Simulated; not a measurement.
# Charge state −1 of Ge_Ga in GaN (F-43m)

Wanted: the geometry of Ge_Ga at charge −1 in GaN (F-43m), and the states that it brings. We take a cell of 54 host atoms with 1 Ga taken out and 1 Ge put in.

Program: an electronic-structure code. Level of theory: plane-wave PAW DFT, r2SCAN; relaxation of all atoms of a supercell at fixed charge in a uniform background; PAW set soft_1. Results are calculated unless marked as measured.

## (1) The starting structure

The cell holds 54 atoms: 26 Ga, 27 N and 1 Ge. Cell: a = 9.542 Å, b = 9.542 Å, c = 9.542 Å, α = 60.0°, β = 60.0°, γ = 60.0°. It derives from GaN (space group F-43m). Nearest the centre at fractional (0.333, 0.667, 0.667): Ge35 at 0.00 Å, N30 at 1.95 Å, N18 at 1.95 Å, N34 at 1.95 Å, N36 at 1.95 Å, Ga33 at 3.18 Å, Ga17 at 3.18 Å, Ga29 at 3.18 Å. The cell carries charge −1.

Coordinates:

```xyz
54
Lattice="0.0000 6.7473 6.7473 6.7473 0.0000 6.7473 6.7473 6.7473 0.0000" Properties=species:S:1:pos:R:3 pbc="T T T"
Ga    0.0000    0.0000    0.0000
N     1.1245    1.1245    1.1245
Ga    2.2491    2.2491    0.0000
N     3.3736    3.3736    1.1245
Ga    4.4982    4.4982    0.0000
N     5.6227    5.6227    1.1245
Ga    2.2491    0.0000    2.2491
N     3.3736    1.1245    3.3736
Ga    4.4982    2.2491    2.2491
N     5.6227    3.3736    3.3736
Ga    6.7473    4.4982    2.2491
N     7.8718    5.6227    3.3736
Ga    4.4982    0.0000    4.4982
N     5.6227    1.1245    5.6227
Ga    6.7473    2.2491    4.4982
N     7.8718    3.3736    5.6227
Ga    8.9964    4.4982    4.4982
N    10.1209    5.6227    5.6227
Ga    0.0000    2.2491    2.2491
N     1.1245    3.3736    3.3736
Ga    2.2491    4.4982    2.2491
N     3.3736    5.6227    3.3736
Ga    4.4982    6.7473    2.2491
N     5.6227    7.8718    3.3736
Ga    2.2491    2.2491    4.4982
N     3.3736    3.3736    5.6227
Ga    4.4982    4.4982    4.4982
N     5.6227    5.6227    5.6227
Ga    6.7473    6.7473    4.4982
N     7.8718    7.8718    5.6227
Ga    4.4982    2.2491    6.7473
N     5.6227    3.3736    7.8718
Ga    6.7473    4.4982    6.7473
N     7.8718    5.6227    7.8718
Ge    8.9964    6.7473    6.7473
N    10.1209    7.8718    7.8718
Ga    0.0000    4.4982    4.4982
N     1.1245    5.6227    5.6227
Ga    2.2491    6.7473    4.4982
N     3.3736    7.8718    5.6227
Ga    4.4982    8.9964    4.4982
N     5.6227   10.1209    5.6227
Ga    2.2491    4.4982    6.7473
N     3.3736    5.6227    7.8718
Ga    4.4982    6.7473    6.7473
N     5.6227    7.8718    7.8718
Ga    6.7473    8.9964    6.7473
N     7.8718   10.1209    7.8718
Ga    4.4982    4.4982    8.9964
N     5.6227    5.6227   10.1209
Ga    6.7473    6.7473    8.9964
N     7.8718    7.8718   10.1209
Ga    8.9964    8.9964    8.9964
N    10.1209   10.1209   10.1209
```

Screening for the image-charge correction: ε∞ = 6.00, ε0 = 10.56, computed on the host (DFPT, PBEsol, on the r2SCAN cell), and a cell off the functional's own equilibrium shifts the ionic part.

The cell's shortest repeat is 9.5 Å.

## (2) Relaxation, r2SCAN

Random displacements of about 0.05 Å break the site symmetry at the start, so that the relaxation can reach a distorted minimum if there is one. Forces are taken on a 2×2×2 shifted mesh. The cell holds 1 electron more than the neutral one, with a uniform background that keeps it neutral on the whole.

Contents of qm1.relax/input.yaml:

```yaml
crystal:
  lattice:
    - [0.0, 2.24909694, 2.24909694]
    - [2.24909694, 0.0, 2.24909694]
    - [2.24909694, 2.24909694, 0.0]
  atoms:
    - { symbol: Ga, position: [0.0, 0.0, 0.0] }
    - { symbol: "N", position: [0.25, 0.25, 0.25] }
  supercell: [3, 3, 3]
  defects: [{ substitution: { at: 34, symbol: Ge } }]
total_charge: -1
basis:
  ecutwfc: 500
  xc_grid: 2
hamiltonian:
  xc: r2scan
  pseudopotentials: { kind: paw, paw: { folder: soft_1 } }
kpoints:
  mp_grid: { grid: [2, 2, 2], shift: [0.5, 0.5, 0.5] }
scf:
  occupations: { method: fixed }
  max_iter: 60
output:
  forces: true
  charged_corrections:
    epsilon: 6.0
    static_epsilon: 10.56
    defect_position: [0.333333, 0.666667, 0.666667]
relax:
  f_tol: 0.02
  max_steps: 60
  random_displacement: { amplitude: 0.05, seed: 7184 }
checkpoint:
  write: "../qm1.relax.run"
  compress: false
  write_wavefunctions: false
  write_every: 100000
```

Launch:

```
dft run input.yaml --threads 8 --pin off --max-ram 18841MiB --backend cpu --events-out ev --progress --plain --runs-dir out
```

Numbers of over 12 decimals in the logs are rounded to 6 here.

Log:

```text
[... repeated set-up lines and file paths are left out, and long positions are rounded to six places ...]
Engine: dft, aarch64-unknown-linux-gnu
Pseudopotentials: kind: paw
Pseudopotential: Ga, paw, valence charge 13, recommended cutoff 500 eV (meta_gga), soft_1/Ga.paw
Pseudopotential: N, paw, valence charge 5, recommended cutoff 500 eV (meta_gga), soft_1/N.paw
Pseudopotential: Ge, paw, valence charge 14, recommended cutoff 500 eV (meta_gga), soft_1/Ge.paw
Functional definition: r2SCAN
  parameter k0 = 0.174
  parameter k1 = 0.065
  parameter a1 = 4.9479
  exchange = r2scan_x(k0 = k0, k1 = k1, a1 = a1)
  correlation = r2scan_c
Crystal: 54 atoms, lattice volume = 614.353 Å³
Basis set: ecut = 500 eV, 15593 PW (Γ), exchange–correlation on 144×144×144 points (8 copies of the dense FFT grid, shifted against one another)
Bands: 298, of which v1, the nominal top of the filled ones, is band 244 counted from 1 (243 counted from 0)
Symmetry: 1 space group operations
k-points: 4 of 8 (time reversal used)
Non-local potential: Ga, projectors of the file, l = 0: 2, l = 1: 2, l = 2: 3, l = 3: 1
Non-local potential: N, projectors of the file, l = 0: 2, l = 1: 2, l = 2: 1
Non-local potential: Ge, projectors of the file, l = 0: 2, l = 1: 2, l = 2: 3, l = 3: 1
PAW form: soft (Blöchl's): semilocal exchange-correlation on the pseudo side does not see the compensation charge
PAW frozen core: Ga, regenerated for the run's functional (the file was generated under x = pbe(κ = 0.804, μ = 0.219515), c = pbe(β = 0.066725))
PAW frozen core: N, regenerated for the run's functional (the file was generated under x = pbe(κ = 0.804, μ = 0.219515), c = pbe(β = 0.066725))
PAW frozen core: Ge, regenerated for the run's functional (the file was generated under x = pbe(κ = 0.804, μ = 0.219515), c = pbe(β = 0.066725))
PAW one-centre angular grid: Ga, 590 points (default); XC on 160 Gauss nodes
PAW one-centre angular grid: N, 302 points (default); XC on 160 Gauss nodes
PAW one-centre angular grid: Ge, 590 points (default); XC on 160 Gauss nodes
Initial density: superposition of atomic densities (chi_scale 0.1, normalization cell, long waves kept (reshape's long-wave potential 0.10 eV rms))
Initial wavefunctions: pseudopotential atomic-orbital guess
Functional: x = r2scan, c = r2scan; τ floored in thin density (d = 2e-4 eV/Å³)
SCF iter   1: F=—  HF=-113269.806481 eV  |F-HF|=—  |Δ(HF+E_count)|=         —  Δρ=1.10e-1  dr2=6.66e1  dr2_τ=7.92e0  ethr=3.10e-3  ⟨swp⟩=4.2  Hψ=4094  notcnv=0  defer=196
preconditioner: auto → Resta (q_TF=auto, 2.626 Å⁻¹)  ε∞=4.4  [insulator: Δε(μ)=0.589 eV  Ē_g=17.858 eV  n_scr=168 (ndim 8)  ℏωp=33.1 eV  f_vac=0.000  ε∞_Penn≈4.4]
SCF iter   2: F=—  HF=-113256.542307 eV  |F-HF|=—  |Δ(HF+E_count)|=    1.33e1  Δρ=4.88e-2  dr2=8.44e0  dr2_τ=1.02e0  ethr=3.10e-3  ⟨swp⟩=3.0  Hψ=2295  notcnv=0  defer=206
SCF iter   3: F=—  HF=-113257.708082 eV  |F-HF|=—  |Δ(HF+E_count)|=    1.17e0  Δρ=1.79e-2  dr2=1.40e0  dr2_τ=9.01e-2  ethr=1.73e-3  ⟨swp⟩=2.0  Hψ=1339  notcnv=0  defer=206
SCF iter   4: F=—  HF=-113257.696836 eV  |F-HF|=—  |Δ(HF+E_count)|=   1.12e-2  Δρ=3.19e-3  dr2=5.99e-2  dr2_τ=4.62e-3  ethr=2.87e-4  ⟨swp⟩=2.0  Hψ=1339  notcnv=0  defer=206
SCF iter   5: F=—  HF=-113257.711691 eV  |F-HF|=—  |Δ(HF+E_count)|=   1.49e-2  Δρ=2.27e-3  dr2=1.90e-2  dr2_τ=9.69e-4  ethr=1.23e-5  ⟨swp⟩=3.0  Hψ=1994  notcnv=0  defer=208
SCF iter   6: F=—  HF=-113257.708520 eV  |F-HF|=—  |Δ(HF+E_count)|=   3.17e-3  Δρ=5.15e-4  dr2=1.48e-3  dr2_τ=3.65e-5  ethr=3.89e-6  ⟨swp⟩=2.2  Hψ=1986  notcnv=0  defer=208
SCF iter   7: F=—  HF=-113257.708613 eV  |F-HF|=—  |Δ(HF+E_count)|=   9.31e-5  Δρ=1.32e-4  dr2=1.09e-4  dr2_τ=6.22e-6  ethr=3.03e-7  ⟨swp⟩=2.0  Hψ=2173  notcnv=0  defer=208
SCF iter   8: F=-113257.708603 eV  HF=-113257.708588 eV  |F-HF|=1.51e-5  |Δ(HF+E_count)|=   2.50e-5  Δρ=4.99e-5  dr2=8.44e-6  dr2_τ=4.55e-7  ethr=2.05e-9  ⟨swp⟩=2.0  Hψ=4161  notcnv=0
SCF 1 converged in 8 iterations: F = -113257.708603 eV  dr2 = 8.44e-6
  greatest PAW one-centre occupation: 0.998 electrons in one spin orbital (limit 2), on the Ge atom at site 34 (counted from 0), in its partial waves of l = 2
relax step   1: F+E_penalty+E_count = -113257.70860330 eV  Δ(F+E_penalty+E_count) = +0.000e0 eV  max|allowed force component| = 1.838e0 eV/Å  Δτ_max = 0.0000 Å  (8 SCF iters, dr2 threshold 1.00e-5 eV, accepted)
[... the SCF cycles and remarks between the steps are left out from here to the last step ...]
relax step   2: F+E_penalty+E_count = -113258.65628166 eV  Δ(F+E_penalty+E_count) = -9.477e-1 eV  max|allowed force component| = 9.919e-1 eV/Å  Δτ_max = 0.0413 Å  (6 SCF iters, dr2 threshold 1.00e-4 eV, accepted)
relax step   3: F+E_penalty+E_count = -113259.09285519 eV  Δ(F+E_penalty+E_count) = -4.366e-1 eV  max|allowed force component| = 2.749e-1 eV/Å  Δτ_max = 0.0901 Å  (6 SCF iters, dr2 threshold 6.15e-5 eV, accepted)
relax step   4: F+E_penalty+E_count = -113259.11874128 eV  Δ(F+E_penalty+E_count) = -2.589e-2 eV  max|allowed force component| = 2.496e-2 eV/Å  Δτ_max = 0.0312 Å  (5 SCF iters, dr2 threshold 5.81e-6 eV, accepted)
SCF iter   1: F=—  HF=-113259.118868 eV  |F-HF|=—  |Δ(HF+E_count)|=         —  Δρ=1.74e-4  dr2=8.51e-5  dr2_τ=2.94e-4  ethr=9.66e-8  ⟨swp⟩=2.8  Hψ=2324  notcnv=0  defer=207
SCF iter   2: F=—  HF=-113259.118931 eV  |F-HF|=—  |Δ(HF+E_count)|=   6.27e-5  Δρ=9.03e-5  dr2=1.95e-5  dr2_τ=4.74e-7  ethr=1.74e-8  ⟨swp⟩=2.0  Hψ=2260  notcnv=0  defer=197
SCF iter   3: F=—  HF=-113259.118933 eV  |F-HF|=—  |Δ(HF+E_count)|=   2.13e-6  Δρ=2.01e-5  dr2=2.38e-6  dr2_τ=3.08e-7  ethr=3.99e-9  ⟨swp⟩=2.0  Hψ=1971  notcnv=0  defer=197
SCF iter   4: F=—  HF=-113259.118933 eV  |F-HF|=—  |Δ(HF+E_count)|=   2.76e-8  Δρ=8.51e-6  dr2=3.24e-7  dr2_τ=5.38e-8  ethr=4.88e-10  ⟨swp⟩=2.0  Hψ=1971  notcnv=0  defer=197
SCF iter   5: F=-113259.118933 eV  HF=-113259.118933 eV  |F-HF|=7.89e-9  |Δ(HF+E_count)|=   1.08e-7  Δρ=3.37e-6  dr2=5.97e-8  dr2_τ=1.66e-9  ethr=2.05e-11  ⟨swp⟩=4.0  Hψ=3476  notcnv=0
SCF 5 converged in 5 iterations: F = -113259.118933 eV  dr2 = 5.97e-8
relax step   5: F+E_penalty+E_count = -113259.11893312 eV  Δ(F+E_penalty+E_count) = -1.918e-4 eV  max|allowed force component| = 4.330e-3 eV/Å  Δτ_max = 0.0023 Å  (5 SCF iters, accepted)
NSCF: frozen V_eff on 4 k-points
the band table was solved once a step of the walk had ended and its energy, with any forces and stress, was formed, with the checks that follow a solve (4628 applications of the Hamiltonian). They found nothing against the state; [...]
iter 1 solved again at ethr=1.22e-11 eV; its pass at ethr=3.10e-3 eV (dr2=5.96e-8 eV) is discarded
SCF iter   1: F=—  HF=-113259.118933 eV  |F-HF|=—  |Δ(HF+E_count)|=         —  Δρ=3.37e-6  dr2=5.97e-8  dr2_τ=1.66e-9  ethr=1.22e-11  ⟨swp⟩=1.0  Hψ=3312  notcnv=0
SCF iter   2: F=-113259.118933 eV  HF=-113259.118933 eV  |F-HF|=5.60e-9  |Δ(HF+E_count)|=   9.98e-9  Δρ=1.90e-6  dr2=2.16e-8  dr2_τ=6.71e-10  ethr=1.22e-11  ⟨swp⟩=3.0  Hψ=3160  notcnv=0
SCF 6 converged in 2 iterations: F = -113259.118933 eV  dr2 = 2.16e-8
NSCF: frozen V_eff on 4 k-points
the band table was solved once a step of the walk had ended and its energy, with any forces and stress, was formed, with the checks that follow a solve (3612 applications of the Hamiltonian). They found nothing against the state; [...]
SCF converged after 2 iterations
Free energy (F): -113259.118933 eV
Harris-Foulkes:  -113259.118933 eV  (|F-HF|=5.60e-9)
Internal energy: -113259.118933 eV  (E = F + TS)
E sigma→0 (E₀):  -113259.118933 eV
Fermi energy:    13.224948 eV
--- Per-component energies (eV) ---
  E_band       = -483.375974
  E_kinetic    = 6497.910259
  E_local      = -38796.698474  (includes V_loc(G=0)·N_el)
  E_nonlocal   = -1122.344723
  E_hartree    = 24305.821644
  E_xc         = -3151.857644
  E_vxc        = -3814.435805  (∫ρ·V_xc dr)
  E_paw        = -57827.586546  (= ΣΔE_a)
  E_vpaw       = -12068.144580  (= ΣTr[D̂ρ^β])
  E_aug_tail   = 0.000435  (compensation charges beyond the density's cutoff)
  E_vtau       = 208.692178  (kinetic-family band-sum trace: ∫τ·v_τ [+ j·A + Jᵃ·Aᵃ] dr)
  E_ewald      = -43145.500176
  E_core_change = -18.863709  (= ΣΔE_core)
  E_smearing   = -0.000000  (= −TS)
  E_closure    = -0.000000  (closes the sum)
  E_deformation_potential = -18.115928  (in the stress; not in F)
  Σ components = -113259.118933   (vs F -113259.118933, Δ=0.00e0)
--- Forces (eV/Å), atoms counted from 1 ---
  atom   1  Ga     0.00319584    -0.00068019     0.00001611
  atom   2  N     -0.00019936    -0.00005676    -0.00045970
  [... 14 atoms left out ...]
  atom  17  Ga     0.00220220     0.00212364     0.00190438
  atom  18  N     -0.00018815     0.00079732     0.00103271
  [... 6 atoms left out ...]
  atom  25  Ga    -0.00159823    -0.00078712     0.00122582
  [... 3 atoms left out ...]
  atom  29  Ga     0.00187285     0.00120350     0.00180193
  atom  30  N      0.00166928    -0.00126071     0.00250536
  [... 2 atoms left out ...]
  atom  33  Ga     0.00196400     0.00277108     0.00227851
  atom  34  N      0.00142491     0.00061334    -0.00063786
  atom  35  Ge    -0.00030317     0.00100276     0.00111077
  atom  36  N     -0.00047007    -0.00117230    -0.00068449
  [... 10 atoms left out ...]
  atom  47  Ga     0.00126306    -0.00215931    -0.00224218
  [... 7 atoms left out ...]
  max |Σ_I F_I| component: 1.93e-3 eV/Å
--- Charged-cell corrections in eV (Makov–Payne, q = -1.000 e, ε = 10.560) ---
  F (periodic)     = -113259.118933  (uncorrected; the corrections below are reported, never added to it)
  E_corr1          = +0.231646  (monopole, q²α_M/2εL)
  F Makov-Payne    = -113258.887287  (F + E_corr1; no measured alignment; for a localised charge, not one spread in a band: unchecked)
  no potential alignment in this run, which stands beside a crystal: run the host's input off dft write-host-input, and read the two finished runs by dft place-levels (neither reads a slab, a wire or a sheet, whose cell leaves a vacuum)
--- Band table (eV) ---
  k-point 0: bands = ["-15.2238", "-15.2238", "-15.2237", "-15.1144", [... 290 left out ...] "18.8772", "18.9281", "19.7217", "19.9755"]
  k-point 1: bands = ["-15.2238", "-15.2238", "-15.2237", "-15.1144", [... 290 left out ...] "18.4373", "19.0526", "19.1675", "19.6106"]
  [... further k-points left out ...]
--- Relaxed structure (5 steps of the walk, 5 accepted, 0 SCFs on fresh bases) ---
  F+E_penalty+E_count = -113259.11893312 eV   max|allowed force component| = 4.330e-3 eV/Å
  atoms:
    - { symbol: Ga, position: [-0.000140, -0.000158, 0.000382] }
    - { symbol: N, position: [0.083211, 0.083080, 0.083612] }
    [... 14 atoms left out ...]
    - { symbol: Ga, position: [-0.000270, 0.665365, 0.665898] }
    - { symbol: N, position: [0.089389, 0.747600, 0.748148] }
    [... 6 atoms left out ...]
    - { symbol: Ga, position: [0.332529, 0.332662, 0.002178] }
    [... 3 atoms left out ...]
    - { symbol: Ga, position: [0.332464, 0.332627, 0.665904] }
    - { symbol: N, position: [0.414706, 0.422273, 0.748151] }
    [... 2 atoms left out ...]
    - { symbol: Ga, position: [0.332453, 0.665364, 0.333170] }
    - { symbol: N, position: [0.414707, 0.747596, 0.422833] }
    - { symbol: Ge, position: [0.333444, 0.666343, 0.666895] }
    - { symbol: N, position: [0.414910, 0.747799, 0.748350] }
    [... 10 atoms left out ...]
    - { symbol: Ga, position: [0.668747, 0.332665, 0.665970] }
    [... 7 atoms left out ...]
```

Wall time 2.8 min (8 threads of Arm Neoverse V2, shared host); peak memory 4.9 GiB.

The steps of the relaxation:

```tsv
step	energy less that of the first step (eV)	largest force component (eV/Å)
1	0.0000	1.8384
2	-0.9477	0.9919
3	-1.3843	0.2749
4	-1.4101	0.0250
5	-1.4103	0.0043
```

The atoms that moved most (Å, from the sites as typed, ahead of the random displacement, the mean shift of all atoms taken out):

```tsv
atom	dx	dy	dz	length
N34	0.027	0.027	-0.027	0.047
N18	-0.027	0.027	0.027	0.047
N30	0.027	-0.027	0.027	0.047
N36	-0.025	-0.025	-0.025	0.043
Ga33	-0.009	-0.009	-0.013	0.018
Ga17	-0.013	-0.009	-0.009	0.018
Ga29	-0.009	-0.013	-0.009	0.018
Ga31	0.009	0.009	-0.011	0.017
```

The largest force component ends at 0.0043 eV/Å, within the tolerance of 0.02 eV/Å. The energy fell by 1.41 eV, counted from the randomly displaced start.

Neighbours of Ge35 at the end:

```tsv
atom	distance (Å)
N18	1.901
N34	1.902
N30	1.902
N36	1.904
Ga25	3.192
Ga47	3.192
Ga13	3.192
Ga5	3.192
Ga51	3.192
Ga21	3.192
Ga31	3.192
Ga23	3.192
Ga53	3.192
Ga17	3.194
Ga29	3.194
Ga33	3.194
```

## (3) Results

| Property | Result |
| --- | --- |
| charge | −1 |
| total moment | none, the run has no spin polarisation |
| energy gained in the first finished relaxation of this state as set up | 1.41 eV, from the randomly displaced start |
| largest displacement from the ideal sites | 0.05 Å |
| neighbours of Ge35 | N 1.90, N 1.90, N 1.90, N 1.90, Ga 3.19, Ga 3.19, Ga 3.19, Ga 3.19, Ga 3.19, Ga 3.19, Ga 3.19, Ga 3.19, Ga 3.19, Ga 3.19 Å |
| move of Ge35 off its site | 0.00 Å |

What this shows: At charge −1 the cell relaxes by 1.41 eV from its start (a figure that depends in part on that start) in its first finished relaxation; after the last one (r2SCAN) atoms stand up to 0.05 Å from the ideal sites. The energy fell by 1.410 eV from the randomly displaced start; against the sites as typed, N34 ends farthest off, by 0.05 Å, once the mean shift is taken out. The character of the states at the filling edge was not obtained, because no run with that analysis finished for this charge. Limits: r2SCAN makes the gap too small and tends to spread out bound carriers.

[Logs are printed without paths, hosts, clocks, repeated set-up lines and the standing remarks that a program may print on its own settings, such as how far it seeks lower states.]

[Hosts, paths, dates, database ids (printed as entryN), source tags and the programs' standing remarks are cut or masked in the printed files.]

[A defect's name tells the site on which it was built; relaxed atoms can leave that site.]

[For some hosts the program warned that the k-mesh of the response run may be too coarse for force constants and the static dielectric constant; such warnings are not shown here.]
